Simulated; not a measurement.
# Scatterers in a linear Tc chain, part 2 of 7

Wanted: T(E), conductance and thermopower of the chain with each of a few defects.

DFT PBE, plane waves, PAW; relaxation of a chain's period (the session's first sound run).

So far. Step 2 (Relaxing the period): The cell's length comes to 2.169 Å with no moment. That is -21 % against the start, more than a small adjustment.

### Step 3. The perfect wire

This step: DFT PBE, plane waves, PAW; channels and complex bands of a perfect chain.

At the relaxed period the Bloch states of the perfect chain are found at each energy: those that move forward count the open channels, and those that decay describe how a disturbance dies away inside the wire itself. An energy step of 0.035 eV is under the 0.039 eV that the program asks for its thermal average at 300 K.

Input file input.yaml:

```yaml
crystal:
  lattice:
    - [7.5, 0.0, 0.0]
    - [0.0, 7.5, 0.0]
    - [0.0, 0.0, 2.1685796436]
  atoms:
    - { symbol: Tc, position: [0.5, 0.5, 0.0] }
kpoints:
  mp_grid: { grid: [1, 1, 37] }
scf:
  occupations: { method: fermi_dirac, width: 0.05 }
hamiltonian:
  xc: pbe
output:
  transmission:
    e_range: [-2, 2]
    de: 0.035
    kmesh: [1, 1]
    reduced_basis: true
    leads: [[0, 0]]
```

The run is started by

```console
$ dft run input.yaml --threads 4 --pin off --max-ram 8192MiB --backend cpu --events-out ev --progress --plain --runs-dir out
```

Numbers of over 12 decimals in the logs are rounded to 6 here.

Output:

```text
[...]
Crystal: 1 atoms, lattice volume = 121.983 Å³
Basis set: ecut = 500 eV, 3055 PW (Γ)
Bands: 12, of which v1, the nominal top of the filled ones, is band 8 counted from 1 (7 counted from 0)
Symmetry: 16 space group operations
[...]
k-points: 19 of 37
[...]
SCF iter   1: F=—  HF=-5394.716613 eV  |F-HF|=—  |Δ(HF+E_count)|=         —  Δρ=3.47e-2  dr2=3.22e0  ethr=3.10e-3  ⟨swp⟩=6.4  Hψ=1413  notcnv=0
[...]
SCF iter   7: F=-5393.765598 eV  HF=-5393.765598 eV  |F-HF|=2.54e-8  |Δ(HF+E_count)|=   1.69e-8  Δρ=5.17e-6  dr2=1.44e-8  ethr=6.67e-10  ⟨swp⟩=5.0  Hψ=974  notcnv=0
SCF 1 converged in 7 iterations: F = -5393.765598 eV  dr2 = 1.44e-8
[...]
transmission: 3 of 18 steps passed
transmission: 6 of 18 steps passed
[...]
transmission: 18 of 18 steps passed
SCF converged after 7 iterations
Free energy (F): -5393.765598 eV
[...]
Internal energy: -5393.753084 eV  (E = F + TS)
E sigma→0 (E₀):  -5393.759341 eV
Entropy (-TS):   -0.012514 eV (-12.514 meV/atom)
Fermi energy:    -1.571271 eV
[...]
--- Band table (eV; the first three rows and the last of 19) ---
  k-point 0: bands = [... 4 lower, -6.9420, -3.0420, -2.9385, -2.9257, 0.9439, 0.9439, 2.4224, 2.4224]
  k-point 1: bands = [... 4 lower, -6.8671, -3.0196, -2.9257, -2.9130, 0.8763, 0.8763, 2.4248, 2.4248]
  k-point 2: bands = [... 4 lower, -6.6445, -2.9522, -2.8875, -2.8750, 0.6716, 0.6716, 2.4460, 2.4460]
  k-point 18: bands = [... 4 lower, -5.7364, -5.7364, -0.7759, -0.7749, 1.2025, 5.0674, 8.9094, 8.9094]
--- Transmission ---
  basis      : 593 plane waves across, 3 finite elements along
  points     : 1, standing for a mesh of 1 x 1
  filling    : by the input's occupations and mesh, since the crystals that have channels conduct as metals do. If one of these is a semiconductor, that mesh has misplaced its level
  energies   : 115 from -2.000000 to 1.990000 eV about the Fermi level, 0.035000 eV apart; the leads are filled to 0.000000 eV, and channels, transmission and decay are at -0.005000 eV
  crystal 0  : Tc1, at the sites [0, 0], period 2.1686 Å: whole cells are its period
    offset         : up to 0.0000 Å between an atom of the period and one for which it stands
    filled         : 21.0 meV under the level at which it is neutral
    channels       : 6.000000e0 a spin
    conductance    : 8.2646e14 S/m² at 300 K; may be off by some 0.0 % by where its bands' edges are placed, 0.0 % from the distance to neutral
```

The job ended after 9.2 s (4 threads of Arm Neoverse V1, shared host; peak memory 0.43 GiB).

This step gave:

| Property | Result |
| --- | --- |
| energy at zero smearing | -5393.7593 eV |
| channels at the energy nearest the Fermi level, one spin | 6 |
| conductance of the lead as this run defines it | 6.000 G₀ |
| band gap | 0 eV |

Open channels of the lead, one spin against energy, zero at the Fermi level:

```
energy (eV)  open channels of the lead, one spin
     -2.000                                    3
     -1.895                                    3
     -1.790                                    3
     -1.685                                    3
     -1.615                                    3
     -1.510                                    3
     -1.405                                    4
     -1.300                                    6
     -1.195                                    6
     -1.090                                    6
     -0.985                                    6
     -0.915                                    6
     -0.810                                    6
     -0.705                                    6
     -0.600                                    6
     -0.495                                    6
     -0.390                                    6
     -0.285                                    6
     -0.215                                    6
     -0.110                                    6
     -0.005                                    6
      0.100                                    6
      0.205                                    6
      0.310                                    6
      0.415                                    6
      0.485                                    6
      0.590                                    6
      0.695                                    6
      0.800                                    6
      0.905                                    4
      1.010                                    4
      1.115                                    4
      1.185                                    4
      1.290                                    4
      1.395                                    4
      1.500                                    4
      1.605                                    4
      1.710                                    4
      1.815                                    4
      1.885                                    4
```

The slowest values at each energy, most degenerate partners merged, listed up to 1.5 1/Å. The Im kz of the slowest decaying states by energy, zero at the Fermi level:

```
energy (eV)  decay 1 (Å⁻¹)  decay 2 (Å⁻¹)  decay 3 (Å⁻¹)  decay 4 (Å⁻¹)
     -2.000          0.384          0.536          0.542           1.24
     -1.790          0.297          0.441          0.449           1.21
     -1.615          0.199          0.340          0.350           1.20
     -1.405          0.134          0.156           1.17           1.26
     -1.195           1.15           1.24           1.37              -
     -0.985           1.12           1.21           1.35              -
     -0.810           1.10           1.19           1.33           1.50
     -0.600           1.08           1.17           1.31           1.48
     -0.390           1.05           1.15           1.29           1.46
     -0.215           1.03           1.13           1.27           1.45
     -0.005          0.999           1.10           1.25           1.43
      0.205          0.971           1.07           1.22           1.41
      0.415          0.941           1.05           1.20           1.39
      0.590          0.916           1.03           1.18           1.37
      0.800          0.884          0.998           1.16           1.35
      1.010          0.250          0.250          0.852          0.969
      1.185          0.333          0.333          0.823          0.945
      1.395          0.405          0.405          0.788          0.915
      1.605          0.461          0.462          0.751          0.884
      1.815          0.508          0.508          0.712          0.851
```

By hand: the program gives 8.2646 × 10^14 S/m² over the cell's cross-section of 56.25 Å² = 5.625 × 10^-19 m², so one cell conducts 4.649 × 10^-4 S. Divided by G0 = 2e²/h = 7.748 × 10^-5 S this is 6.00 G0, a resistance of 2.15 kΩ.

At the computed energy nearest the Fermi level there are 6 channels a spin, and the thermal average gives 6.00 G₀.

### Step 4. Relaxation of the scattering region

This step: DFT PBE, plane waves, PAW; relaxation of a junction in a chain, ends held.

System of this step: linear Tc chain, Li placed at the side, bridge site. The cell holds 13 atoms: 12 Tc and 1 Li. Cell: a = 7.500 Å, b = 7.500 Å, c = 26.023 Å, α = 90.0°, β = 90.0°, γ = 90.0°. Regions: held atoms, 7 atoms (7 Tc); free atoms, 6 atoms (5 Tc and 1 Li). Vacuum lies along a and b. The structure's axis is c.

6 atoms at the defect are free to relax, while 7 stay where the perfect chain has them, so that the ends still repeat as a lead.

Input file input.yaml:

```yaml
crystal:
  lattice:
    - [7.5, 0.0, 0.0]
    - [0.0, 7.5, 0.0]
    - [0.0, 0.0, 26.0229557235]
  atoms:
    - { symbol: Tc, position: [0.5, 0.5, 0.0] }
    - { symbol: Tc, position: [0.5, 0.5, 0.083333333] }
    - { symbol: Tc, position: [0.5, 0.5, 0.166666667] }
    - { symbol: Tc, position: [0.5, 0.5, 0.25] }
    - { symbol: Tc, position: [0.5, 0.5, 0.333333333] }
    - { symbol: Tc, position: [0.5, 0.5, 0.416666667] }
    - { symbol: Tc, position: [0.5, 0.5, 0.5] }
    - { symbol: Tc, position: [0.5, 0.5, 0.583333333] }
    - { symbol: Tc, position: [0.5, 0.5, 0.666666667] }
    - { symbol: Tc, position: [0.5, 0.5, 0.75] }
    - { symbol: Tc, position: [0.5, 0.5, 0.833333333] }
    - { symbol: Tc, position: [0.5, 0.5, 0.916666667] }
    - { symbol: Li, position: [0.5, 0.805405926, 0.552534386] }
kpoints:
  mp_grid: { grid: [1, 1, 3] }
scf:
  occupations: { method: fermi_dirac, width: 0.05 }
hamiltonian:
  xc: pbe
relax:
  constraints: [{ sites: [0, 1, 2, 3, 9, 10, 11] }]
  f_tol: 0.03
  max_steps: 40
```

Output:

```text
Engine: dft, aarch64-unknown-linux-gnu
Pseudopotentials: kind: paw
Pseudopotential: Tc, paw, valence charge 15, recommended cutoff 500 eV (normal), Tc.paw
Pseudopotential: Li, paw, valence charge 3, recommended cutoff 420 eV (normal), Li.paw
Functional definition: PBE
  parameter kappa = 0.804
  parameter beta = 0.066725
  exchange = pbe_x(kappa = kappa, mu = beta*pi^2/3)
  correlation = pbe_c(beta = beta)
Crystal: 13 atoms, lattice volume = 1463.791 Å³
Basis set: ecut = 500 eV, 37295 PW (Γ), exchange–correlation on 120×120×384 points (8 copies of the dense FFT grid, shifted against one another)
Bands: 110, of which v1, the nominal top of the filled ones, is band 92 counted from 1 (91 counted from 0)
Symmetry: 2 space group operations
Space group: Pm (ITA 6), of the structure as read, at distance tolerance 1.1e-4 Å
k-points: 2 of 3 (time reversal used)
Non-local potential: Tc, projectors of the file, l = 0: 3, l = 1: 3, l = 2: 2, l = 3: 2
Non-local potential: Li, projectors of the file, l = 0: 3, l = 1: 2, l = 2: 1
PAW form: soft (Blöchl's): semilocal exchange-correlation on the pseudo side does not see the compensation charge
PAW one-centre angular grid: Tc, 590 points (default); XC on 64 Gauss nodes
PAW one-centre angular grid: Li, 110 points (default); XC on 64 Gauss nodes
Initial density: superposition of atomic densities (neutral atoms: chi_scale 0, normalization atom)
Initial wavefunctions: pseudopotential atomic-orbital guess
Functional: x = pbe(κ = 0.804, μ = 0.219515), c = pbe(β = 0.066725)
SCF iter   1: F=—  HF=-64943.995826 eV  |F-HF|=—  |Δ(HF+E_count)|=         —  Δρ=3.83e-2  dr2=5.88e1  ethr=3.10e-3  ⟨swp⟩=5.5  Hψ=806  notcnv=0
preconditioner: auto → LDOS  [metal: Δε(μ)=0.008 eV  Ē_g=2.988 eV  σ=0.050 eV  W_gap=0.04  n_scr=178 (ndim 8)  ℏωp=8.9 eV  f_vac=0.594  D(μ)=27.07/eV (n_scr^D=138)  β→1.0]
SCF iter   2: F=—  HF=-64930.932391 eV  |F-HF|=—  |Δ(HF+E_count)|=    1.31e1  Δρ=2.00e-2  dr2=4.73e0  ethr=3.10e-3  ⟨swp⟩=6.0  Hψ=665  notcnv=0  defer=1
SCF iter   3: F=—  HF=-64930.686293 eV  |F-HF|=—  |Δ(HF+E_count)|=   2.46e-1  Δρ=7.58e-3  dr2=1.23e0  ethr=2.58e-3  ⟨swp⟩=3.5  Hψ=460  notcnv=0
SCF iter   4: F=—  HF=-64930.543645 eV  |F-HF|=—  |Δ(HF+E_count)|=   1.43e-1  Δρ=2.65e-3  dr2=1.51e-1  ethr=6.71e-4  ⟨swp⟩=2.5  Hψ=248  notcnv=0
SCF iter   5: F=—  HF=-64930.519005 eV  |F-HF|=—  |Δ(HF+E_count)|=   2.46e-2  Δρ=1.00e-3  dr2=3.27e-2  ethr=8.25e-5  ⟨swp⟩=2.5  Hψ=345  notcnv=0
SCF iter   6: F=—  HF=-64930.517413 eV  |F-HF|=—  |Δ(HF+E_count)|=   1.59e-3  Δρ=1.60e-4  dr2=4.09e-4  ethr=1.79e-5  ⟨swp⟩=1.0  Hψ=254  notcnv=0
SCF iter   7: F=—  HF=-64930.519105 eV  |F-HF|=—  |Δ(HF+E_count)|=   1.69e-3  Δρ=6.53e-5  dr2=1.08e-4  ethr=2.23e-7  ⟨swp⟩=2.5  Hψ=315  notcnv=0
[...]
relax step  20: F+E_penalty+E_count = -64932.63855353 eV  Δ(F+E_penalty+E_count) = -4.529e-2 eV  max|allowed force component| = 1.969e-1 eV/Å  Δτ_max = 0.1957 Å  (10 SCF iters, dr2 threshold 1.97e-5 eV, accepted)
relax step  25: F+E_penalty+E_count = -64932.89230815 eV  Δ(F+E_penalty+E_count) = -4.880e-2 eV  max|allowed force component| = 1.914e-1 eV/Å  Δτ_max = 0.1948 Å  (9 SCF iters, dr2 threshold 1.00e-4 eV, accepted)
relax step  30: F+E_penalty+E_count = -64933.05804419 eV  Δ(F+E_penalty+E_count) = -3.550e-2 eV  max|allowed force component| = 3.924e-1 eV/Å  Δτ_max = 0.1950 Å  (10 SCF iters, dr2 threshold 1.00e-4 eV, accepted)
relax step  35: F+E_penalty+E_count = -64933.18680641 eV  Δ(F+E_penalty+E_count) = -1.764e-2 eV  max|allowed force component| = 1.271e-1 eV/Å  Δτ_max = 0.1918 Å  (10 SCF iters, dr2 threshold 1.17e-5 eV, accepted)
relax step  40: F+E_penalty+E_count = -64933.21834484 eV  Δ(F+E_penalty+E_count) = -3.573e-3 eV  max|allowed force component| = 1.020e-1 eV/Å  Δτ_max = 0.1947 Å  (12 SCF iters, accepted)
Step failed. What follows is not a result of the run: it is the report of the last solve that finished, which converged after 12 SCF iterations.
Free energy (F): -64933.218345 eV
Harris-Foulkes:  -64933.218345 eV  (|F-HF|=2.07e-9)
Internal energy: -64933.000429 eV  (E = F + TS)
E sigma→0 (E₀):  -64933.109387 eV
Entropy (-TS):   -0.217915 eV (-16.763 meV/atom)
Fermi energy:    -0.833123 eV
--- Per-component energies (eV) ---
  E_band       = -4837.822611
  E_kinetic    = 7548.574597
  E_local      = -55450.751549  (includes V_loc(G=0)·N_el)
  E_nonlocal   = 3409.135553
  E_hartree    = 22307.003460
  E_xc         = -2848.824182
  E_vxc        = -3502.445383  (∫ρ·V_xc dr)
  E_paw        = -39363.389086  (= ΣΔE_a)
  E_vpaw       = -1456.342472  (= ΣTr[D̂ρ^β])
  E_aug_tail   = -0.000443  (compensation charges beyond the density's cutoff)
  E_ewald      = -534.748781
  E_smearing   = -0.217915  (= −TS)
  E_closure    = -0.000000  (closes the sum)
  Σ components = -64933.218345   (vs F -64933.218345, Δ=0.00e0)
--- Forces (eV/Å), atoms counted from 1 ---
  atom   1  Tc     0.00000000     0.26004495     0.31410245
  atom   2  Tc     0.00000000    -0.20892775    -0.09177837
  atom   3  Tc     0.00000000    -0.13463714    -1.18367914
  atom   4  Tc     0.00000000     0.16582215     1.10007191
  atom   5  Tc     0.00000000     0.01607621    -0.03783736
  atom   6  Tc     0.00000000    -0.05272960     0.10197948
  atom   7  Tc     0.00000000     0.07628813    -0.04540515
  atom   8  Tc     0.00000000     0.06937933     0.01668013
  atom   9  Tc     0.00000000    -0.06112045    -0.04249190
  atom  10  Tc     0.00000000    -0.07028080     3.54659275
  atom  11  Tc     0.00000000     0.15644022    -4.10786560
  atom  12  Tc     0.00000000    -0.17153748     0.41671926
  atom  13  Li     0.00000000    -0.04492352     0.01288945
  max |Σ_I F_I| component: 1.06e-4 eV/Å
End of that report.
Error: geometry relaxation did not converge after 40 steps: max|allowed force component| = 1.02e-1 eV/Å (threshold 3.0e-2). Raise `relax.max_steps` over both its present limit and 40, loosen `relax.f_tol`, or start from a geometry closer to equilibrium. Where this run's directory can be resumed (`checkpoint.write`), a resume goes on for up to `relax.max_steps` more
```

It took 6.7 min on 4 threads; peak memory 2.1 GiB.

No converged result was reached; the numbers in the log don't describe the system.

The program's message: “Error: geometry relaxation did not converge after 40 steps: max|allowed force component| = 1.02e-1 eV/Å (threshold 3.0e-2). Raise `relax.max_steps` over both its present limit and 40, loosen `relax.f_ …”

(Part 2 of 7 ends here.)

[Logs are printed without paths, hosts, clocks, repeated set-up lines and the standing remarks that a program may print on its own settings, such as how far it seeks lower states.]

[Hosts, paths, dates, database ids (printed as entryN), source tags and the programs' standing remarks are cut or masked in the printed files.]
